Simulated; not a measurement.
## Phonon-limited resistivity of ZnSiW in the AlB2 type

Aim: how strongly do electrons couple to phonons in ZnSiW in the AlB2 type, and what resistivity does that give?

Main program and level: unnamed code; DFT PBE, scalar-relativistic, plane waves, PAW; PAW set soft_1.

The structure was built from a prototype and need not be the compound's stable phase.

## (1) Starting point

Symmetry: P-6m2, No. 187, hexagonal system. The conventional cell has a = 3.825 Å, b = 3.825 Å, c = 4.017 Å, α = 90.00°, β = 90.00°, γ = 120.00°. Nearest to W lie 6 Zn at 2.99 Å and 6 Si at 2.99 Å. Nearest to Si lie 3 Zn at 2.21 Å and 6 W at 2.99 Å. Nearest to Zn lie 3 Si at 2.21 Å and 6 W at 2.99 Å. Farther neighbours are not listed.

## (2) Rough relaxation

The start is far from rest, so a relaxation with loose thresholds does the first part.

The input, input.yaml:

```yaml
crystal:
  lattice:
    - [3.82538, 0.0, 0.0]
    - [-1.91269, 3.31288, 0.0]
    - [0.0, 0.0, 4.01665]
  atoms:
    - { symbol: W, position: [0.0, 0.0, 0.0] }
    - { symbol: Si, position: [0.33333333, 0.66666667, 0.5] }
    - { symbol: Zn, position: [0.66666667, 0.33333333, 0.5] }
kpoints:
  mp_grid: { grid: [6, 6, 6] }
hamiltonian:
  xc: pbe
  pseudopotentials: { kind: paw, paw: { folder: soft_1 } }
scf:
  occupations: { method: gaussian, width: 0.1 }
output:
  forces: true
  stress: true
  eigenvalues: true
relax:
  adjacent_minimum: "off"
  f_tol: 0.05
  max_steps: 80
  cell: { stress_tol: 0.5 }
```

On the command line:

```bash
> dft run input.yaml --threads 4 --pin off --max-ram 12288MiB --backend cpu --events-out ev --progress --plain --runs-dir out
```

Numbers of over 12 decimals in the logs are rounded to 6 here.

What it wrote:

```text
The last accepted step is kept in <dir> (removed where the run ends without a failure and the disk answers)
Engine: dft, aarch64-unknown-linux-gnu
Pseudopotentials: kind: paw
Pseudopotential: W, paw, valence charge 14, recommended cutoff 420 eV (normal), soft_1/W.paw
Pseudopotential: Si, paw, valence charge 4, recommended cutoff 420 eV (normal), soft_1/Si.paw
Pseudopotential: Zn, paw, valence charge 12, recommended cutoff 420 eV (normal), soft_1/Zn.paw
Functional definition: PBE
  parameter kappa = 0.804
  parameter beta = 0.066725
  exchange = pbe_x(kappa = kappa, mu = beta*pi^2/3)
  correlation = pbe_c(beta = beta)
Crystal: 3 atoms, lattice volume = 50.903 Å³
Basis set: ecut = 420 eV, 985 PW (Γ), exchange–correlation on 54×54×54 points (8 copies of the dense FFT grid, shifted against one another)
Bands: 19, of which v1, the nominal top of the filled ones, is band 15 counted from 1 (14 counted from 0)
Symmetry: 12 space group operations
Space group: P-6m2 (ITA 187), of the structure as read, at distance tolerance 3.7e-5 Å
k-points: 28 of 216 (time reversal used)
Non-local potential: W, projectors of the file, l = 0: 3, l = 1: 2, l = 2: 2, l = 3: 1
Non-local potential: Si, projectors of the file, l = 0: 2, l = 1: 2, l = 2: 1
Non-local potential: Zn, projectors of the file, l = 0: 2, l = 1: 2, l = 2: 3, l = 3: 1
PAW form: soft (Blöchl's): semilocal exchange-correlation on the pseudo side does not see the compensation charge
PAW one-centre angular grid: W, 590 points (default); XC on 64 Gauss nodes
PAW one-centre angular grid: Si, 110 points (default); XC on 64 Gauss nodes
PAW one-centre angular grid: Zn, 590 points (default); XC on 64 Gauss nodes
Initial density: superposition of atomic densities (chi_scale 0.1, normalization cell, long waves kept (reshape's long-wave potential 0.00 eV rms))
Initial wavefunctions: pseudopotential atomic-orbital guess
Functional: x = pbe(κ = 0.804, μ = 0.219515), c = pbe(β = 0.066725)
SCF iter   1: F=—  HF=-14338.856296 eV  |F-HF|=—  |Δ(HF+E_count)|=         —  Δρ=7.74e-2  dr2=7.10e0  ethr=3.10e-3  ⟨swp⟩=6.0  Hψ=2983  notcnv=0
preconditioner: auto → Kerker (q_TF=auto, 2.498 Å⁻¹)  [metal: Δε(μ)=0.028 eV  Ē_g=8.505 eV  σ=0.100 eV  W_gap=0.15  n_scr=20 (ndim 8)  ℏωp=24.4 eV  f_vac=0.000  D(μ)=3.33/eV (n_scr^D=28)]
SCF iter   2: F=—  HF=-14337.573783 eV  |F-HF|=—  |Δ(HF+E_count)|=    1.28e0  Δρ=2.21e-2  dr2=3.73e-1  ethr=3.10e-3  ⟨swp⟩=3.2  Hψ=1192  notcnv=0
SCF iter   3: F=—  HF=-14337.517043 eV  |F-HF|=—  |Δ(HF+E_count)|=   5.67e-2  Δρ=9.76e-3  dr2=3.01e-2  ethr=1.24e-3  ⟨swp⟩=2.0  Hψ=1035  notcnv=0
SCF iter   4: F=—  HF=-14337.515335 eV  |F-HF|=—  |Δ(HF+E_count)|=   1.71e-3  Δρ=7.41e-3  dr2=1.72e-2  ethr=1.00e-4  ⟨swp⟩=2.0  Hψ=1001  notcnv=0
SCF iter   5: F=—  HF=-14337.511512 eV  |F-HF|=—  |Δ(HF+E_count)|=   3.82e-3  Δρ=8.63e-4  dr2=3.81e-4  ethr=5.73e-5  ⟨swp⟩=2.0  Hψ=853  notcnv=0
SCF iter   6: F=—  HF=-14337.511450 eV  |F-HF|=—  |Δ(HF+E_count)|=   6.24e-5  Δρ=5.08e-4  dr2=7.72e-5  ethr=1.27e-6  ⟨swp⟩=2.0  Hψ=847  notcnv=0
SCF iter   7: F=—  HF=-14337.511460 eV  |F-HF|=—  |Δ(HF+E_count)|=   1.03e-5  Δρ=2.65e-4  dr2=3.11e-5  ethr=2.57e-7  ⟨swp⟩=3.0  Hψ=964  notcnv=0
SCF iter   8: F=—  HF=-14337.511453 eV  |F-HF|=—  |Δ(HF+E_count)|=   7.27e-6  Δρ=5.51e-5  dr2=1.25e-6  ethr=1.04e-7  ⟨swp⟩=2.0  Hψ=696  notcnv=0
SCF iter   9: F=—  HF=-14337.511453 eV  |F-HF|=—  |Δ(HF+E_count)|=   2.58e-7  Δρ=2.09e-5  dr2=2.63e-7  ethr=4.15e-9  ⟨swp⟩=2.7  Hψ=920  notcnv=0
SCF iter  10: F=-14337.511453 eV  HF=-14337.511453 eV  |F-HF|=5.86e-10  |Δ(HF+E_count)|=   3.87e-8  Δρ=3.26e-6  dr2=4.87e-9  ethr=3.33e-10  ⟨swp⟩=4.1  Hψ=1830  notcnv=0
SCF 1 converged in 10 iterations: F = -14337.511453 eV  dr2 = 4.87e-9
  greatest PAW one-centre occupation: 0.999 electrons in one spin orbital (limit 2), on the W atom at site 0 (counted from 0), in its partial waves of l = 0
relax step   1: F+E_penalty+E_count = -14337.51145296 eV  Δ(F+E_penalty+E_count) = +0.000e0 eV  max|allowed force component| = 8.327e-17 eV/Å  Δτ_max = 0.0000 Å  P = -11.507 GPa  Ω = 50.903 Å³  (10 SCF iters, dr2 threshold 1.00e-7 eV, accepted)
Crystal: 3 atoms, lattice volume = 48.310 Å³
Basis set: ecut = 420 eV, 913 PW (Γ), exchange–correlation on 54×54×54 points (8 copies of the dense FFT grid, shifted against one another)
Initial density: handed on by an earlier stage of this run
Initial wavefunctions: those handed on with the density
iter 1 solved again at ethr=3.36e-5 eV; its pass at ethr=3.10e-3 eV (dr2=1.01e-2 eV) is discarded
SCF iter   1: F=—  HF=-14337.968412 eV  |F-HF|=—  |Δ(HF+E_count)|=         —  Δρ=5.18e-3  dr2=9.82e-3  ethr=3.36e-5  ⟨swp⟩=2.1  Hψ=3445  notcnv=0
preconditioner: auto → Resta (q_TF=auto, 2.520 Å⁻¹)  ε∞=11.0  [insulator: Δε(μ)=0.120 eV  Ē_g=7.941 eV  σ=0.100 eV  W_gap=0.56  n_scr=20 (ndim 8)  ℏωp=25.1 eV  f_vac=0.000  D(μ)=1.71/eV (n_scr^D=20)  ε∞_Penn≈11.0]
SCF iter   2: F=—  HF=-14337.966493 eV  |F-HF|=—  |Δ(HF+E_count)|=   1.92e-3  Δρ=2.62e-3  dr2=2.11e-3  ethr=3.27e-5  ⟨swp⟩=2.1  Hψ=684  notcnv=0
preconditioner: auto → Kerker (q_TF=auto, 2.520 Å⁻¹)  [metal: Δε(μ)=0.103 eV  Ē_g=7.974 eV  σ=0.100 eV  W_gap=0.50  n_scr=20 (ndim 8)  ℏωp=25.1 eV  f_vac=0.000  D(μ)=1.73/eV (n_scr^D=20)]
SCF iter   3: F=—  HF=-14337.966305 eV  |F-HF|=—  |Δ(HF+E_count)|=   1.88e-4  Δρ=1.40e-3  dr2=7.83e-4  ethr=7.02e-6  ⟨swp⟩=2.2  Hψ=862  notcnv=0
SCF iter   4: F=—  HF=-14337.966067 eV  |F-HF|=—  |Δ(HF+E_count)|=   2.37e-4  Δρ=4.80e-4  dr2=5.19e-5  ethr=2.61e-6  ⟨swp⟩=2.2  Hψ=835  notcnv=0
SCF iter   5: F=—  HF=-14337.966055 eV  |F-HF|=—  |Δ(HF+E_count)|=   1.29e-5  Δρ=1.13e-4  dr2=3.80e-6  ethr=1.73e-7  ⟨swp⟩=2.5  Hψ=852  notcnv=0
SCF iter   6: F=-14337.966054 eV  HF=-14337.966054 eV  |F-HF|=1.68e-8  |Δ(HF+E_count)|=   8.94e-7  Δρ=2.84e-5  dr2=2.14e-7  ethr=1.00e-9  ⟨swp⟩=4.1  Hψ=2573  notcnv=0
SCF 2 converged in 6 iterations: F = -14337.966054 eV  dr2 = 2.14e-7
relax step   2: F+E_penalty+E_count = -14337.96605372 eV  Δ(F+E_penalty+E_count) = -4.546e-1 eV  max|allowed force component| = 8.327e-17 eV/Å  Δτ_max = 0.0000 Å  P = -8.032 GPa  Ω = 48.310 Å³  energy of the carried Pulay correction = +7.788e-4 eV  (6 SCF iters, dr2 threshold 3.00e-7 eV, accepted)
Crystal: 3 atoms, lattice volume = 46.222 Å³
Basis set: ecut = 420 eV, 889 PW (Γ), exchange–correlation on 54×54×54 points (8 copies of the dense FFT grid, shifted against one another)
iter 1 solved again at ethr=3.27e-5 eV; its pass at ethr=3.10e-3 eV (dr2=9.82e-3 eV) is discarded
[...]
relax step   3: F+E_penalty+E_count = -14338.36037923 eV  Δ(F+E_penalty+E_count) = -3.943e-1 eV  max|allowed force component| = 7.401e-17 eV/Å  Δτ_max = 0.0000 Å  P = -4.538 GPa  Ω = 46.222 Å³  energy of the carried Pulay correction = +1.433e-3 eV  (6 SCF iters, dr2 threshold 3.00e-7 eV, accepted)
[... from here on, the SCF cycles and remarks between the steps are left out ...]
relax step   4: F+E_penalty+E_count = -14338.71975592 eV  Δ(F+E_penalty+E_count) = -3.594e-1 eV  max|allowed force component| = 1.357e-16 eV/Å  Δτ_max = 0.0000 Å  P = -2.291 GPa  Ω = 44.693 Å³  energy of the carried Pulay correction = +1.926e-3 eV  (6 SCF iters, dr2 threshold 3.00e-7 eV, accepted)
relax step   5: F+E_penalty+E_count = -14339.03119709 eV  Δ(F+E_penalty+E_count) = -3.114e-1 eV  max|allowed force component| = 1.311e-16 eV/Å  Δτ_max = 0.0000 Å  P = -0.318 GPa  Ω = 43.390 Å³  energy of the carried Pulay correction = +2.356e-3 eV  (7 SCF iters, dr2 threshold 3.00e-7 eV, accepted)
relax step   6: F+E_penalty+E_count = -14339.31529556 eV  Δ(F+E_penalty+E_count) = -2.841e-1 eV  max|allowed force component| = 7.710e-17 eV/Å  Δτ_max = 0.0000 Å  P = +1.466 GPa  Ω = 42.325 Å³  energy of the carried Pulay correction = +2.713e-3 eV  (6 SCF iters, dr2 threshold 3.00e-7 eV, accepted)
relax step   7: F+E_penalty+E_count = -14339.64260494 eV  Δ(F+E_penalty+E_count) = -3.273e-1 eV  max|allowed force component| = 4.202e-17 eV/Å  Δτ_max = 0.0000 Å  P = +2.708 GPa  Ω = 41.623 Å³  energy of the carried Pulay correction = +2.946e-3 eV  (6 SCF iters, dr2 threshold 3.00e-7 eV, accepted)
relax step   8: F+E_penalty+E_count = -14339.88822027 eV  Δ(F+E_penalty+E_count) = -2.456e-1 eV  max|allowed force component| = 1.234e-17 eV/Å  Δτ_max = 0.0000 Å  P = +7.441 GPa  Ω = 40.755 Å³  energy of the carried Pulay correction = +3.243e-3 eV  (6 SCF iters, dr2 threshold 3.00e-7 eV, accepted)
relax step   9: F+E_penalty+E_count = -14339.94487892 eV  Δ(F+E_penalty+E_count) = -5.666e-2 eV  max|allowed force component| = 3.238e-17 eV/Å  Δτ_max = 0.0000 Å  P = -4.860 GPa  Ω = 43.790 Å³  energy of the carried Pulay correction = +2.146e-3 eV  (7 SCF iters, dr2 threshold 3.00e-7 eV, accepted)
relax step  10: F+E_penalty+E_count = -14339.96322788 eV  Δ(F+E_penalty+E_count) = -1.835e-2 eV  max|allowed force component| = 2.621e-17 eV/Å  Δτ_max = 0.0000 Å  P = +0.480 GPa  Ω = 42.506 Å³  energy of the carried Pulay correction = +2.597e-3 eV  (6 SCF iters, dr2 threshold 3.00e-7 eV, accepted)
relax step  11: F+E_penalty+E_count = -14339.96384569 eV  Δ(F+E_penalty+E_count) = -6.178e-4 eV  max|allowed force component| = 2.159e-17 eV/Å  Δτ_max = 0.0000 Å  P = -0.006 GPa  Ω = 42.573 Å³  energy of the carried Pulay correction = +2.575e-3 eV  (6 SCF iters, dr2 threshold 3.00e-7 eV, accepted)
relax step  12: F+E_penalty+E_count = -14339.96404641 eV  Δ(F+E_penalty+E_count) = -2.007e-4 eV  max|allowed force component| = 1.049e-16 eV/Å  Δτ_max = 0.0000 Å  P = -0.042 GPa  Ω = 42.601 Å³  energy of the carried Pulay correction = +2.564e-3 eV  (6 SCF iters, dr2 threshold 3.00e-7 eV, accepted)
Basis set: ecut = 420 eV, 855 PW (Γ), exchange–correlation on 60×60×36 points (8 copies of the dense FFT grid, shifted against one another)
Initial wavefunctions: pseudopotential atomic-orbital guess (no wavefunctions were taken with the density)
iter 1 solved again at ethr=6.27e-7 eV; its pass at ethr=3.10e-3 eV (dr2=1.88e-4 eV) is discarded
SCF iter   1: F=—  HF=-14339.967460 eV  |F-HF|=—  |Δ(HF+E_count)|=         —  Δρ=1.89e-3  dr2=5.12e-5  ethr=6.27e-7  ⟨swp⟩=2.6  Hψ=4053  notcnv=0
preconditioner: auto → none  [insulator: Δε(μ)=0.159 eV  Ē_g=8.494 eV  σ=0.100 eV  W_gap=0.69  n_scr=8 (ndim 8)  ℏωp=26.7 eV  f_vac=0.000  D(μ)=0.61/eV (n_scr^D=0)  ε∞_Penn≈10.9]
SCF iter   2: F=—  HF=-14339.968964 eV  |F-HF|=—  |Δ(HF+E_count)|=   1.50e-3  Δρ=1.04e-3  dr2=4.68e-5  ethr=1.71e-7  ⟨swp⟩=2.0  Hψ=759  notcnv=0
SCF iter   3: F=—  HF=-14339.969426 eV  |F-HF|=—  |Δ(HF+E_count)|=   4.62e-4  Δρ=3.21e-4  dr2=1.80e-5  ethr=1.56e-7  ⟨swp⟩=2.0  Hψ=787  notcnv=0
SCF iter   4: F=—  HF=-14339.969438 eV  |F-HF|=—  |Δ(HF+E_count)|=   1.21e-5  Δρ=2.66e-5  dr2=3.92e-8  ethr=6.01e-8  ⟨swp⟩=2.0  Hψ=787  notcnv=0
SCF iter   5: F=—  HF=-14339.969438 eV  |F-HF|=—  |Δ(HF+E_count)|=   1.89e-7  Δρ=5.54e-6  dr2=2.56e-9  ethr=1.31e-10  ⟨swp⟩=2.2  Hψ=851  notcnv=0
SCF iter   6: F=-14339.969438 eV  HF=-14339.969438 eV  |F-HF|=1.36e-10  |Δ(HF+E_count)|=   1.18e-8  Δρ=6.53e-7  dr2=4.03e-11  ethr=8.52e-12  ⟨swp⟩=2.9  Hψ=2231  notcnv=0
SCF 13 converged in 6 iterations: F = -14339.969438 eV  dr2 = 4.03e-11
relax step  13: F+E_penalty+E_count = -14339.96943821 eV  Δ(F+E_penalty+E_count) = -5.392e-3 eV  max|allowed force component| = 8.018e-17 eV/Å  Δτ_max = 0.0000 Å  P = +0.244 GPa  Ω = 42.601 Å³  stress off target by 3.32e-1 GPa  SCF on the basis re-selected at this cell (its energy is not comparable with the rows above)  (6 SCF iters)
basis re-selected at this cell: Δ(F+E_penalty+E_count) = -5.392e-3 eV, ΔP = +0.286 GPa vs the last step (what re-selecting the basis moved, of the pressure what is left beyond the Pulay correction that the steps carried, after the strain that the cell walked since its last selection, with what the two solves' SCF thresholds leave and, on support functions, any second-order correction that the steps lacked; it is no measure of the basis error at this ecutwfc). The dense FFT grid was sized anew with the basis: this SCF ran on 30×30×18 points, the steps before it on 27×27×27, so part of this shift can come from that change (see relax.cell in the input reference). [rest of the remark cut]
SCF converged after 6 iterations
Free energy (F): -14339.969438 eV
Harris-Foulkes:  -14339.969438 eV  (|F-HF|=1.36e-10)
Internal energy: -14339.966405 eV  (E = F + TS)
E sigma→0 (E₀):  -14339.967922 eV
Entropy (-TS):   -0.003033 eV (-1.011 meV/atom)
Fermi energy:    16.217819 eV
--- Per-component energies (eV) ---
  E_band       = -24.081830
  E_kinetic    = 614.995978
  E_local      = -2615.982234  (includes V_loc(G=0)·N_el)
  E_nonlocal   = 811.946849
  E_hartree    = 1038.906681
  E_xc         = -404.695431
  E_vxc        = -333.174428  (∫ρ·V_xc dr)
  E_paw        = -10984.351549  (= ΣΔE_a)
  E_vpaw       = -579.681284  (= ΣTr[D̂ρ^β])
  E_aug_tail   = -0.000056  (compensation charges beyond the density's cutoff)
  E_ewald      = -2800.786643
  E_smearing   = -0.003033  (= −TS)
  E_closure    = -0.000000  (closes the sum)
  Σ components = -14339.969438   (vs F -14339.969438, Δ=0.00e0)
--- Forces (eV/Å), atoms counted from 1 ---
  atom   1  W     -0.00000000    -0.00000000     0.00000000
  atom   2  Si     0.00000000     0.00000000     0.00000000
  atom   3  Zn    -0.00000000     0.00000000     0.00000000
  max |Σ_I F_I| component: 1.30e-16 eV/Å
--- Stress (GPa, compression-positive) ---
        0.332044      -0.000000       0.000000
       -0.000000       0.332044       0.000000
        0.000000       0.000000       0.068760
  P = ⅓ Tr σ = 0.2443 GPa (2.443 kbar)
--- Band table (eV; the first three rows and the last of 28) ---
  k-point 0: bands = [... 11 lower, 11.3176, 11.6410, 14.0678, 16.8544, 16.8544, 18.9385, 18.9385, 21.1312]
  k-point 1: bands = [... 11 lower, 11.9459, 13.0068, 14.5995, 15.2561, 15.2561, 19.4652, 20.2414, 20.2414]
  k-point 2: bands = [... 11 lower, 13.3017, 13.3017, 13.7083, 13.7083, 15.9107, 19.0259, 19.1453, 19.1453]
  k-point 27: bands = [... 11 lower, 11.3710, 13.7665, 14.1131, 15.6023, 16.6403, 17.3849, 17.9278, 18.4463]
--- Relaxed structure (12 steps of the walk, 12 accepted, 1 SCFs on fresh bases) ---
  F+E_penalty+E_count = -14339.96943821 eV   max|allowed force component| = 8.018e-17 eV/Å   (the final SCF, on the basis selected at the relaxed cell)
  cell:  # Å, volume = 42.6006 Å³
    - [4.353611, 0, 0.0]
    - [-2.176806, 3.770338, 0.0]
    - [0.0, 0.0, 2.595290]
  atoms:
    - { symbol: W, position: [0, 0, 0.0] }
    - { symbol: Si, position: [0.333333, 0.666667, 0.5] }
    - { symbol: Zn, position: [0.666667, 0.333333, 0.5] }
```

The job ended after 15 s (4 threads of Arm Neoverse V1, shared host; peak memory 0.38 GiB).

The steps of the relaxation:

```tsv
step	energy less that of the first step (eV)	largest force component (eV/Å)	pressure (GPa)	volume (Å³)
1	0.0000	0.0000	-11.51	50.90
2	-0.4546	0.0000	-8.03	48.31
3	-0.8489	0.0000	-4.54	46.22
4	-1.2083	0.0000	-2.29	44.69
5	-1.5197	0.0000	-0.32	43.39
6	-1.8038	0.0000	1.47	42.32
7	-2.1312	0.0000	2.71	41.62
8	-2.3768	0.0000	7.44	40.76
9	-2.4334	0.0000	-4.86	43.79
10	-2.4518	0.0000	0.48	42.51
11	-2.4524	0.0000	-0.01	42.57
12	-2.4526	0.0000	-0.04	42.60
13*	-2.4580	0.0000	0.24	42.60
```

Relaxation steps marked * repeat the geometry before them on a plane-wave basis chosen anew for their cell, so energy and pressure can jump there.

Forces are held to the 12 operations that the run works with; a distortion that breaks them can't arise in this run.

```tsv
cell as run	before	after	change
a (Å)	3.825	4.354	+13.8 %
b (Å)	3.825	4.354	+13.8 %
c (Å)	4.017	2.595	-35.4 %
volume (Å³/atom)	16.97	14.20	-16.3 %
```

Final coordinates:

```cif
data_structure
_symmetry_space_group_name_H-M 'P 1'
_symmetry_Int_Tables_number 1
_cell_length_a 4.3536
_cell_length_b 4.3536
_cell_length_c 2.5953
_cell_angle_alpha 90.000
_cell_angle_beta 90.000
_cell_angle_gamma 120.000
_cell_volume 42.60
loop_
_atom_site_label
_atom_site_type_symbol
_atom_site_fract_x
_atom_site_fract_y
_atom_site_fract_z
_atom_site_occupancy
W1 W 0.00000 0.00000 0.00000 1
Si2 Si 0.33333 0.66667 0.50000 1
Zn3 Zn 0.66667 0.33333 0.50000 1
```

Numbers from this step:

```
pressure          : 0.2443 GPa
volume per atom   : 14.20 Å³/atom
metallic on mesh  : yes
gap on the k-mesh : 0 eV
```

The largest force is now zero by symmetry and the largest stress component 0.33 GPa.

## (3) Relaxing cell and atoms

Lattice constant and positions set the bands and the force constants, so the cell is relaxed first.

input.yaml, the sections that differ from step 2:

```yaml
crystal:
  lattice:
    - [4.3536112491, 0.0, 0.0]
    - [-2.1768056246, 3.7703379399, 0.0]
    - [0.0, 0.0, 2.5952900374]
  atoms:
    - { symbol: W, position: [0.0, 0.0, 0.0] }
    - { symbol: Si, position: [0.3333333333, 0.6666666667, 0.5] }
    - { symbol: Zn, position: [0.6666666667, 0.3333333333, 0.5] }
kpoints:
  mp_grid: { grid: [9, 9, 12] }
relax:
  adjacent_minimum: "off"
  f_tol: 0.005
  max_steps: 80
  cell: { stress_tol: 0.05 }
# hamiltonian, scf, output: as in step 2
```

What it wrote:

```text
[the first part of the log is left out]
  E_vxc        = -333.113851  (∫ρ·V_xc dr)
  E_paw        = -10984.492124  (= ΣΔE_a)
  E_vpaw       = -579.897213  (= ΣTr[D̂ρ^β])
  E_aug_tail   = -0.000062  (compensation charges beyond the density's cutoff)
  E_ewald      = -2805.225965
  E_smearing   = -0.010206  (= −TS)
  E_closure    = 0.000000  (closes the sum)
  Σ components = -14339.960069   (vs F -14339.960069, Δ=0.00e0)
[...]
--- Stress (GPa, compression-positive) ---
       -0.003969       0.000000       0.000000
       -0.000000      -0.003969      -0.000000
        0.000000      -0.000000      -0.003677
  P = ⅓ Tr σ = -0.0039 GPa (-0.039 kbar)
--- Band table (eV; the first three rows and the last of 84) ---
[...]
--- Relaxed structure (4 steps of the walk, 4 accepted, 1 SCFs on fresh bases) ---
[...]
cell:  # Å, volume = 42.5460 Å³
    - [4.326218, 2.8686051428718737e-11, -4.1197285325671585e-19]
    - [-2.163109, 3.746615, 2.0598642663072383e-19]
    - [-2.455867050510302e-19, 0, 2.624892]
  atoms:
    - { symbol: W, position: [0, 0, 0] }
    - { symbol: Si, position: [0.333333, 0.666667, 0.500000] }
    - { symbol: Zn, position: [0.666667, 0.333333, 0.500000] }
```

Wall time 13 s (4 threads); peak memory 0.44 GiB.

Step by step:

```tsv
step	energy less that of the first step (eV)	largest force component (eV/Å)	pressure (GPa)	volume (Å³)
1	0.0000	0.0000	0.33	42.60
2	-0.0075	0.0000	-0.55	42.69
3	-0.0078	0.0000	0.38	42.45
4	-0.0079	0.0000	0.00	42.55
5	-0.0079	0.0000	0.00	42.55
```

The log counts 1 steps on a newly chosen plane-wave basis, not all of them marked here; energy and pressure can jump at such steps.

```tsv
conventional cell, symmetrised	before	after	change
a (Å)	4.354	4.326	-0.6 %
b (Å)	4.354	4.326	-0.6 %
c (Å)	2.595	2.625	+1.1 %
volume (Å³/atom)	14.20	14.18	-0.1 %
```

The relaxed structure:

```xyz
3
Lattice="4.3262 0.0000 0.0000 -2.1631 3.7466 0.0000 0.0000 0.0000 2.6249" Properties=species:S:1:pos:R:3 pbc="T T T"
W     0.0000    0.0000    0.0000
Si    0.0000    2.4977    1.3124
Zn    2.1631    1.2489    1.3124
```

This step gave:

```
pressure        : -0.003872 GPa
volume per atom : 14.18 Å³/atom
```

The largest force is now zero by symmetry and the largest stress component 0.0040 GPa.

(Continued in part 2 of 4.)

[Logs are printed without paths, hosts, clocks, repeated set-up lines and the standing remarks that a program may print on its own settings, such as how far it seeks lower states.]

[Hosts, paths, dates, database ids (printed as entryN), source tags and the programs' standing remarks are cut or masked in the printed files.]
